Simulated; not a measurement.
## GaSb wire along [111], 14 atoms a period, H-terminated: bands by functional

Wanted: the relaxed geometry and the bands of the GaSb wire along [111], 14 atoms a period, H-terminated.

Method: DFT PBE, plane waves, PAW; relaxation of a wire's period; PAW set soft_1, in the first sound run; inputs show where later runs differ.

## (1) The starting structure

The cell holds 32 atoms: 7 Ga, 7 Sb and 18 H. Cell: a = 14.049 Å, b = 15.010 Å, c = 10.756 Å, α = 90.0°, β = 90.0°, γ = 90.0°. Vacuum lies along a and b. The structure's axis is c.

## (2) Relaxing the period

Band widths follow the bond lengths, so the wire is relaxed first. The atoms and the third cell vector are free; the box across stays fixed as vacuum. A Fermi-Dirac smearing is set since the result may be a metal. The pressure printed is a third of the stress's trace over the whole box, vacuum included; only the stress along the axis is relaxed.

Contents of input.yaml:

```yaml
crystal:
  lattice:
    - [14.049, 0.0, 0.0]
    - [0.0, 15.01, 0.0]
    - [0.0, 0.0, 10.756035515]
  atoms:
    - { symbol: Ga, position: [0.343716209, 0.410209809, 0.0] }
    - { symbol: Ga, position: [0.656274619, 0.410209809, 0.0] }
    - { symbol: Sb, position: [0.343716209, 0.410209809, 0.25] }
    - { symbol: Sb, position: [0.499995414, 0.663563095, 0.25] }
    - { symbol: Sb, position: [0.656274619, 0.410209809, 0.25] }
    - { symbol: H, position: [0.251890129, 0.628733528, 0.284368576] }
    - { symbol: H, position: [0.499995414, 0.226515656, 0.284368576] }
    - { symbol: H, position: [0.748100699, 0.628733528, 0.284368576] }
    - { symbol: H, position: [0.242010107, 0.355249255, 0.304233117] }
    - { symbol: H, position: [0.499995414, 0.773484202, 0.304233117] }
    - { symbol: H, position: [0.757980721, 0.355249255, 0.304233117] }
    - { symbol: Ga, position: [0.343716209, 0.579111999, 0.333333333] }
    - { symbol: Ga, position: [0.499995414, 0.325758713, 0.333333333] }
    - { symbol: Ga, position: [0.656274619, 0.579111999, 0.333333333] }
    - { symbol: Sb, position: [0.343716209, 0.579111999, 0.583333333] }
    - { symbol: Sb, position: [0.499995414, 0.325758713, 0.583333333] }
    - { symbol: Sb, position: [0.656274619, 0.579111999, 0.583333333] }
    - { symbol: H, position: [0.242010107, 0.524151446, 0.63756645] }
    - { symbol: H, position: [0.343716209, 0.689033107, 0.63756645] }
    - { symbol: H, position: [0.398289313, 0.27079816, 0.63756645] }
    - { symbol: H, position: [0.601701515, 0.27079816, 0.63756645] }
    - { symbol: H, position: [0.656274619, 0.689033107, 0.63756645] }
    - { symbol: H, position: [0.757980721, 0.524151446, 0.63756645] }
    - { symbol: Ga, position: [0.499995414, 0.494660904, 0.666666667] }
    - { symbol: Sb, position: [0.499995414, 0.494660904, 0.916666667] }
    - { symbol: H, position: [0.251890129, 0.459831337, 0.951035243] }
    - { symbol: H, position: [0.343716209, 0.310966752, 0.951035243] }
    - { symbol: H, position: [0.408169334, 0.713184623, 0.951035243] }
    - { symbol: H, position: [0.591821494, 0.713184623, 0.951035243] }
    - { symbol: H, position: [0.656274619, 0.310966752, 0.951035243] }
    - { symbol: H, position: [0.748100699, 0.459831337, 0.951035243] }
    - { symbol: Ga, position: [0.499995414, 0.663563095, 0.0] }
kpoints:
  mp_grid: { grid: [1, 1, 8] }
scf:
  occupations: { method: fermi_dirac, width: 0.05 }
hamiltonian:
  xc: pbe
  pseudopotentials: { kind: paw, paw: { folder: soft_1 } }
relax:
  cell: { fix: [a, b, alpha, beta, gamma] }
  max_steps: 45
  f_tol: 0.03
```

Started as:

```console
$ dft run input.yaml --threads 4 --pin off --max-ram 16384MiB --backend cpu --events-out ev --progress --plain --runs-dir out
```

Numbers of over 12 decimals in the logs are rounded to 6 here.

Output:

```text
Engine: dft, aarch64-unknown-linux-gnu
Pseudopotentials: kind: paw
Pseudopotential: Ga, paw, valence charge 13, recommended cutoff 420 eV (normal), soft_1/Ga.paw
Pseudopotential: Sb, paw, valence charge 15, recommended cutoff 420 eV (normal), soft_1/Sb.paw
Pseudopotential: H, paw, valence charge 1, recommended cutoff 420 eV (normal), soft_1/H.paw
Functional definition: PBE
  parameter kappa = 0.804
  parameter beta = 0.066725
  exchange = pbe_x(kappa = kappa, mu = beta*pi^2/3)
  correlation = pbe_c(beta = beta)
Crystal: 32 atoms, lattice volume = 2268.184 Å³
Basis set: ecut = 420 eV, 44335 PW (Γ), exchange–correlation on 192×216×144 points (8 copies of the dense FFT grid, shifted against one another)
Bands: 139, of which v1, the nominal top of the filled ones, is band 107 counted from 1 (106 counted from 0)
Symmetry: 2 space group operations
Space group: Pm (ITA 6), of the structure as read, at distance tolerance 1.3e-4 Å
k-points: 5 of 8 (time reversal used)
Non-local potential: Ga, projectors of the file, l = 0: 2, l = 1: 2, l = 2: 3, l = 3: 1
Non-local potential: Sb, projectors of the file, l = 0: 2, l = 1: 2, l = 2: 2, l = 3: 1
Non-local potential: H, projectors of the file, l = 0: 2, l = 1: 1
PAW form: soft (Blöchl's): semilocal exchange-correlation on the pseudo side does not see the compensation charge
PAW one-centre angular grid: Ga, 590 points (default); XC on 64 Gauss nodes
PAW one-centre angular grid: Sb, 590 points (default); XC on 64 Gauss nodes
PAW one-centre angular grid: H, 110 points (default); XC on 64 Gauss nodes
Initial density: superposition of atomic densities (neutral atoms: chi_scale 0, normalization atom)
Initial wavefunctions: pseudopotential atomic-orbital guess
Functional: x = pbe(κ = 0.804, μ = 0.219515), c = pbe(β = 0.066725)
SCF iter   1: F=—  HF=-72158.630000 eV  |F-HF|=—  |Δ(HF+E_count)|=         —  Δρ=2.78e-2  dr2=1.89e1  ethr=3.10e-3  ⟨swp⟩=7.2  Hψ=3129  notcnv=0  defer=22
preconditioner: auto → Resta (q_TF=auto, 1.841 Å⁻¹)  ε∞=1.5  [insulator: Δε(μ)=2.623 eV  Ē_g=13.253 eV  σ=0.050 eV  W_gap=1.00  n_scr=246 (ndim 8)  ℏωp=9.4 eV  f_vac=0.654  D(μ)=0.00/eV (n_scr^D=0)  ε∞_Penn≈1.5  vacuum switching on, ρ_ref=1.3e-2 e/Å³]
SCF iter   2: F=—  HF=-72153.322603 eV  |F-HF|=—  |Δ(HF+E_count)|=    5.31e0  Δρ=1.07e-2  dr2=2.99e0  ethr=3.10e-3  ⟨swp⟩=3.2  Hψ=1219  notcnv=0  defer=116
SCF iter   3: F=—  HF=-72152.763714 eV  |F-HF|=—  |Δ(HF+E_count)|=   5.59e-1  Δρ=3.86e-3  dr2=8.47e-1  ethr=1.40e-3  ⟨swp⟩=3.2  Hψ=1021  notcnv=0  defer=118
SCF iter   4: F=—  HF=-72152.579016 eV  |F-HF|=—  |Δ(HF+E_count)|=   1.85e-1  Δρ=1.26e-3  dr2=3.14e-2  ethr=3.96e-4  ⟨swp⟩=4.0  Hψ=1044  notcnv=0  defer=118
SCF iter   5: F=—  HF=-72152.581641 eV  |F-HF|=—  |Δ(HF+E_count)|=   2.63e-3  Δρ=4.45e-4  dr2=3.47e-3  ethr=1.47e-5  ⟨swp⟩=2.0  Hψ=1194  notcnv=0  defer=123
SCF iter   6: F=—  HF=-72152.581752 eV  |F-HF|=—  |Δ(HF+E_count)|=   1.11e-4  Δρ=1.56e-4  dr2=4.79e-4  ethr=1.62e-6  ⟨swp⟩=2.0  Hψ=932  notcnv=0  defer=123
SCF iter   7: F=—  HF=-72152.581919 eV  |F-HF|=—  |Δ(HF+E_count)|=   1.67e-4  Δρ=4.96e-5  dr2=5.74e-5  ethr=2.24e-7  ⟨swp⟩=2.0  Hψ=932  notcnv=0  defer=123
SCF iter   8: F=—  HF=-72152.582104 eV  |F-HF|=—  |Δ(HF+E_count)|=   1.85e-4  Δρ=1.34e-5  dr2=4.86e-6  ethr=2.68e-8  ⟨swp⟩=2.0  Hψ=907  notcnv=0  defer=123
SCF iter   9: F=—  HF=-72152.582106 eV  |F-HF|=—  |Δ(HF+E_count)|=   2.27e-6  Δρ=5.37e-6  dr2=5.61e-7  ethr=2.27e-9  ⟨swp⟩=2.0  Hψ=922  notcnv=0  defer=123
SCF iter  10: F=-72152.582107 eV  HF=-72152.582107 eV  |F-HF|=4.53e-8  |Δ(HF+E_count)|=   1.03e-6  Δρ=1.74e-6  dr2=8.65e-8  ethr=4.67e-11  ⟨swp⟩=5.0  Hψ=2315  notcnv=0
SCF 1 converged in 10 iterations: F = -72152.582107 eV  dr2 = 8.65e-8
  greatest PAW one-centre occupation: 0.995 electrons in one spin orbital (limit 2), on the Sb atom at site 16 (counted from 0), in its partial waves of l = 2
relax step   1: F+E_penalty+E_count = -72152.58210726 eV  Δ(F+E_penalty+E_count) = +0.000e0 eV  max|allowed force component| = 1.279e0 eV/Å  Δτ_max = 0.0000 Å  P = -0.331 GPa  Ω = 2268.184 Å³  fix = [a, b, alpha, beta, gamma]  reactions: a -0.437, b -0.440 GPa; alpha -0.001 GPa/rad  (10 SCF iters, dr2 threshold 1.00e-7 eV, accepted)
Crystal: 32 atoms, lattice volume = 2265.448 Å³
Basis set: ecut = 420 eV, 44263 PW (Γ), exchange–correlation on 192×216×144 points (8 copies of the dense FFT grid, shifted against one another)
Initial density: handed on by an earlier stage of this run
Initial wavefunctions: those handed on with the density
iter 1 solved again at ethr=1.50e-4 eV; its pass at ethr=3.10e-3 eV (dr2=3.21e-1 eV) is discarded
SCF iter   1: F=—  HF=-72153.606664 eV  |F-HF|=—  |Δ(HF+E_count)|=         —  Δρ=4.70e-3  dr2=3.22e-1  ethr=1.50e-4  ⟨swp⟩=6.0  Hψ=3085  notcnv=0
preconditioner: auto → Resta (q_TF=auto, 1.841 Å⁻¹)  ε∞=1.5  [insulator: Δε(μ)=2.511 eV  Ē_g=13.050 eV  σ=0.050 eV  W_gap=1.00  n_scr=246 (ndim 8)  ℏωp=9.4 eV  f_vac=0.697  D(μ)=0.00/eV (n_scr^D=0)  ε∞_Penn≈1.5  vacuum switching on, ρ_ref=1.2e-2 e/Å³]
SCF iter   2: F=—  HF=-72153.536140 eV  |F-HF|=—  |Δ(HF+E_count)|=   7.05e-2  Δρ=2.29e-3  dr2=5.12e-2  ethr=1.50e-4  ⟨swp⟩=6.8  Hψ=1244  notcnv=0  defer=1
SCF iter   3: F=—  HF=-72153.536720 eV  |F-HF|=—  |Δ(HF+E_count)|=   5.81e-4  Δρ=6.07e-4  dr2=1.25e-2  ethr=2.39e-5  ⟨swp⟩=2.0  Hψ=1206  notcnv=0  defer=99
SCF iter   4: F=—  HF=-72153.534740 eV  |F-HF|=—  |Δ(HF+E_count)|=   1.98e-3  Δρ=1.90e-4  dr2=1.09e-3  ethr=5.83e-6  ⟨swp⟩=2.0  Hψ=941  notcnv=0  defer=99
SCF iter   5: F=—  HF=-72153.534991 eV  |F-HF|=—  |Δ(HF+E_count)|=   2.51e-4  Δρ=4.46e-5  dr2=4.90e-5  ethr=5.11e-7  ⟨swp⟩=2.0  Hψ=721  notcnv=0  defer=99
SCF iter   6: F=—  HF=-72153.535009 eV  |F-HF|=—  |Δ(HF+E_count)|=   1.82e-5  Δρ=1.76e-5  dr2=8.86e-6  ethr=2.29e-8  ⟨swp⟩=2.0  Hψ=941  notcnv=0  defer=99
SCF iter   7: F=-72153.535009 eV  HF=-72153.535010 eV  |F-HF|=5.80e-7  |Δ(HF+E_count)|=   7.29e-7  Δρ=5.24e-6  dr2=8.75e-7  ethr=1.50e-9  ⟨swp⟩=5.0  Hψ=2505  notcnv=0
SCF 2 converged in 7 iterations: F = -72153.535009 eV  dr2 = 8.75e-7
  greatest PAW one-centre occupation: 0.995 electrons in one spin orbital (limit 2), on the Sb atom at site 15 (counted from 0), in its partial waves of l = 2
relax step   2: F+E_penalty+E_count = -72153.53500933 eV  Δ(F+E_penalty+E_count) = -9.529e-1 eV  max|allowed force component| = 3.724e-1 eV/Å  Δτ_max = 0.1948 Å  P = -0.142 GPa  Ω = 2265.448 Å³  energy of the carried Pulay correction = +2.754e-4 eV  fix = [a, b, alpha, beta, gamma]  reactions: a -0.196, b -0.199 GPa; alpha -0.000 GPa/rad  (7 SCF iters, dr2 threshold 3.20e-6 eV, accepted)
[...]
Initial wavefunctions: pseudopotential atomic-orbital guess (no wavefunctions were taken with the density)
iter 1 solved again at ethr=1.10e-6 eV; its pass at ethr=3.10e-3 eV (dr2=2.35e-3 eV) is discarded
SCF iter   1: F=—  HF=-72153.857681 eV  |F-HF|=—  |Δ(HF+E_count)|=         —  Δρ=2.95e-5  dr2=6.04e-7  ethr=1.10e-6  ⟨swp⟩=5.2  Hψ=5115  notcnv=0
eigensolver tolerance schedule: the retry pair's looser diagonalisation over-reported the residual by 3897.64 of it (diagonalisation noise at an unbounded share of the residual, at the tolerance the schedule requests for it); recorded, not acted on — ethr = c·dr2/N_el stays at c = 1.0e-1
preconditioner: auto → Resta (q_TF=auto, 1.840 Å⁻¹)  ε∞=1.5  [insulator: Δε(μ)=2.624 eV  Ē_g=13.178 eV  σ=0.050 eV  W_gap=1.00  n_scr=246 (ndim 8)  ℏωp=9.4 eV  f_vac=0.700  D(μ)=0.00/eV (n_scr^D=0)  ε∞_Penn≈1.5  vacuum switching on, ρ_ref=1.3e-2 e/Å³]
SCF iter   2: F=—  HF=-72153.860413 eV  |F-HF|=—  |Δ(HF+E_count)|=   2.73e-3  Δρ=1.48e-5  dr2=1.98e-7  ethr=2.82e-10  ⟨swp⟩=3.0  Hψ=1590  notcnv=0
SCF iter   3: F=—  HF=-72153.861453 eV  |F-HF|=—  |Δ(HF+E_count)|=   1.04e-3  Δρ=5.85e-6  dr2=4.16e-8  ethr=9.26e-11  ⟨swp⟩=4.0  Hψ=1451  notcnv=0
SCF iter   4: F=—  HF=-72153.861775 eV  |F-HF|=—  |Δ(HF+E_count)|=   3.22e-4  Δρ=8.03e-7  dr2=6.49e-9  ethr=1.94e-11  ⟨swp⟩=3.8  Hψ=1086  notcnv=0
SCF iter   5: F=—  HF=-72153.861788 eV  |F-HF|=—  |Δ(HF+E_count)|=   1.31e-5  Δρ=1.81e-7  dr2=1.05e-9  ethr=3.03e-12  ⟨swp⟩=3.4  Hψ=1219  notcnv=0
SCF iter   6: F=-72153.861789 eV  HF=-72153.861789 eV  |F-HF|=2.27e-7  |Δ(HF+E_count)|=   7.55e-7  Δρ=7.91e-8  dr2=2.16e-10  ethr=1.00e-12  ⟨swp⟩=5.0  Hψ=2262  notcnv=0
SCF 7 converged in 6 iterations: F = -72153.861789 eV  dr2 = 2.16e-10
relax step   7: F+E_penalty+E_count = -72153.86178926 eV  Δ(F+E_penalty+E_count) = -2.547e-4 eV  max|allowed force component| = 1.979e-2 eV/Å  Δτ_max = 0.0000 Å  P = +0.005 GPa  Ω = 2270.872 Å³  fix = [a, b, alpha, beta, gamma]  reactions: a +0.002, b -0.001 GPa; alpha -0.000 GPa/rad  stress off target by 1.38e-2 GPa on what of the cell is left free  SCF on the basis re-selected at this cell (its energy is not comparable with the rows above)  (6 SCF iters)
basis re-selected at this cell: Δ(F+E_penalty+E_count) = -2.547e-4 eV, ΔP = +0.000 GPa vs the last step (what re-selecting the basis moved, of the pressure what is left beyond the Pulay correction that the steps carried, after the strain that the cell walked since its last selection, with what the two solves' SCF thresholds leave and, on support functions, any second-order correction that the steps lacked; it is no m [...]
SCF converged after 6 iterations
Free energy (F): -72153.861789 eV
Harris-Foulkes:  -72153.861789 eV  (|F-HF|=2.27e-7)
Internal energy: -72153.861789 eV  (E = F + TS)
E sigma→0 (E₀):  -72153.861789 eV
Fermi energy:    -2.033419 eV
--- Per-component energies (eV) ---
  E_band       = -3879.545487
  E_kinetic    = 2148.202473
  E_local      = -81007.975334  (includes V_loc(G=0)·N_el)
  E_nonlocal   = 2097.608503
  E_hartree    = 39740.894502
  E_xc         = -1276.975378
  E_vxc        = -1209.707245  (∫ρ·V_xc dr)
  E_paw        = -45772.697768  (= ΣΔE_a)
  E_vpaw       = -5389.446033  (= ΣTr[D̂ρ^β])
  E_aug_tail   = -0.016983  (compensation charges beyond the density's cutoff)
  E_ewald      = 11917.098197
  E_smearing   = -0.000000  (= −TS)
  E_closure    = 0.000000  (closes the sum)
  Σ components = -72153.861789   (vs F -72153.861789, Δ=0.00e0)
--- Forces (eV/Å), atoms counted from 1 ---
  atom   1  Ga     0.00291028     0.00175840     0.00050762
  atom   2  Ga    -0.00291028     0.00175840     0.00050762
  atom   3  Sb    -0.00541013    -0.00319955     0.00033793
  atom   4  Sb     0.00000000     0.00644015     0.00040927
  atom   5  Sb     0.00541013    -0.00319955     0.00033793
  atom   6  H      0.00547821    -0.00316541    -0.00127170
  atom   7  H      0.00000000     0.00622092    -0.00124326
  atom   8  H     -0.00547821    -0.00316541    -0.00127170
  atom   9  H     -0.00250584    -0.00144255    -0.00145369
  atom  10  H      0.00000000     0.00296537    -0.00149431
  atom  11  H      0.00250584    -0.00144255    -0.00145369
  atom  12  Ga    -0.00903344     0.00517884    -0.00710598
  atom  13  Ga     0.00000000    -0.01031023    -0.00711653
  atom  14  Ga     0.00903344     0.00517884    -0.00710598
  atom  15  Sb     0.01052012    -0.00606761     0.00851705
  atom  16  Sb     0.00000000     0.01226057     0.00838867
  atom  17  Sb    -0.01052012    -0.00606761     0.00851705
  atom  18  H     -0.00400680    -0.00458451     0.00200214
  atom  19  H      0.00191574     0.00580624     0.00203099
  atom  20  H     -0.00602007    -0.00124994     0.00204549
  atom  21  H      0.00602007    -0.00124994     0.00204549
  atom  22  H     -0.00191574     0.00580624     0.00203099
  atom  23  H      0.00400680    -0.00458451     0.00200214
  atom  24  Ga     0.00000000     0.00000698    -0.00817681
  atom  25  Sb     0.00000000    -0.00003281     0.01978997
  atom  26  H      0.00292552     0.00099899    -0.00376162
  atom  27  H      0.00248884     0.00205420    -0.00364377
  atom  28  H      0.00058452    -0.00323859    -0.00374878
  atom  29  H     -0.00058452    -0.00323859    -0.00374878
  atom  30  H     -0.00248884     0.00205420    -0.00364377
  atom  31  H     -0.00292552     0.00099899    -0.00376162
  atom  32  Ga     0.00000000    -0.00324737     0.00053016
  max |Σ_I F_I| component: 1.50e-6 eV/Å
--- Stress (GPa, compression-positive) ---
        0.002025      -0.000000       0.000000
       -0.000000      -0.000674       0.000209
        0.000000       0.000209       0.013799
  P = ⅓ Tr σ = 0.0051 GPa (0.051 kbar)
--- Relaxed structure (6 steps of the walk, 6 accepted, 1 SCFs on fresh bases) ---
  F+E_penalty+E_count = -72153.86178926 eV   max|allowed force component| = 1.979e-2 eV/Å   (the final SCF, on the basis selected at the relaxed cell)
  cell:  # Å, volume = 2270.8725 Å³
    - [14.049, 0, 0]
    - [0, 15.01, 0]
    - [0, 0, 10.768783]
  atoms:
    - { symbol: Ga, position: [0.336430, 0.406237, -0.011826] }
    - { symbol: Ga, position: [0.663561, 0.406237, -0.011826] }
    - { symbol: Sb, position: [0.350267, 0.413751, 0.241252] }
    - { symbol: Sb, position: [0.499995, 0.656536, 0.241230] }
    - { symbol: Sb, position: [0.649724, 0.413751, 0.241252] }
    - { symbol: H, position: [0.246632, 0.631543, 0.293792] }
    - { symbol: H, position: [0.499995, 0.220840, 0.293805] }
    - { symbol: H, position: [0.753359, 0.631543, 0.293792] }
    - { symbol: H, position: [0.254938, 0.362257, 0.310505] }
    - { symbol: H, position: [0.499995, 0.759546, 0.310488] }
    - { symbol: H, position: [0.745053, 0.362257, 0.310505] }
    - { symbol: Ga, position: [0.341099, 0.580559, 0.323325] }
    - { symbol: Ga, position: [0.499995, 0.322913, 0.323365] }
    - { symbol: Ga, position: [0.658892, 0.580559, 0.323325] }
    - { symbol: Sb, position: [0.354942, 0.573069, 0.575294] }
    - { symbol: Sb, position: [0.499995, 0.337889, 0.575321] }
    - { symbol: Sb, position: [0.645048, 0.573069, 0.575294] }
    - { symbol: H, position: [0.252720, 0.530510, 0.637892] }
    - { symbol: H, position: [0.343193, 0.677196, 0.637916] }
    - { symbol: H, position: [0.409515, 0.276301, 0.637924] }
    - { symbol: H, position: [0.590476, 0.276301, 0.637924] }
    - { symbol: H, position: [0.656797, 0.677196, 0.637916] }
    - { symbol: H, position: [0.747271, 0.530510, 0.637892] }
    - { symbol: Ga, position: [0.499995, 0.494680, 0.699137] }
    - { symbol: Sb, position: [0.499995, 0.494657, 0.941555] }
    - { symbol: H, position: [0.249121, 0.465535, 0.952587] }
    - { symbol: H, position: [0.347694, 0.305806, 0.952627] }
    - { symbol: H, position: [0.401450, 0.712546, 0.952557] }
    - { symbol: H, position: [0.598540, 0.712546, 0.952557] }
    - { symbol: H, position: [0.652296, 0.305806, 0.952627] }
    - { symbol: H, position: [0.750870, 0.465535, 0.952587] }
    - { symbol: Ga, position: [0.499995, 0.671467, -0.011844] }
```

Wall time 5 min (4 threads of Arm Neoverse V1, shared host); peak memory 5.1 GiB; 19 min of CPU time.

Relaxation path:

```tsv
step	energy less that of the first step (eV)	largest force component (eV/Å)	pressure (GPa)	volume (Å³)
1	0.0000	1.2788	-0.33	2268.18
2	-0.9529	0.3724	-0.14	2265.45
3	-1.2443	0.1474	0.02	2264.95
4	-1.2657	0.0591	0.00	2267.49
5	-1.2755	0.0728	0.01	2271.84
6	-1.2794	0.0198	0.00	2270.87
7*	-1.2797	0.0198	0.01	2270.87
```

Relaxation steps marked * repeat the geometry before them on a plane-wave basis chosen anew for their cell, so energy and pressure can jump there.

Forces are held to the 2 operations that the run works with; a distortion that breaks them can't arise in this run.

```tsv
cell as run	before	after	change
c (Å)	10.756	10.769	+0.1 %
```

The atoms that moved most (Å, along periodic axes as changes of fractional coordinates times the final cell, across vacuum about the mean position):

```tsv
atom	dx	dy	dz	length
Ga24	0.000	0.000	0.350	0.350
Sb25	0.000	0.000	0.268	0.268
H11	-0.182	0.105	0.068	0.220
H9	0.182	0.105	0.068	0.220
H10	0.000	-0.209	0.067	0.220
Sb16	0.000	0.182	-0.086	0.201
Sb15	0.158	-0.091	-0.087	0.201
Sb17	-0.158	-0.091	-0.087	0.201
```

Numbers from this step:

* cell length along the wire: 10.77 Å

The cell's length comes to 10.769 Å with spin left out.

(Part 1 of 2 ends here.)

[Logs are printed without paths, hosts, clocks, repeated set-up lines and the standing remarks that a program may print on its own settings, such as how far it seeks lower states.]

[Hosts, paths, dates, database ids (printed as entryN), source tags and the programs' standing remarks are cut or masked in the printed files.]
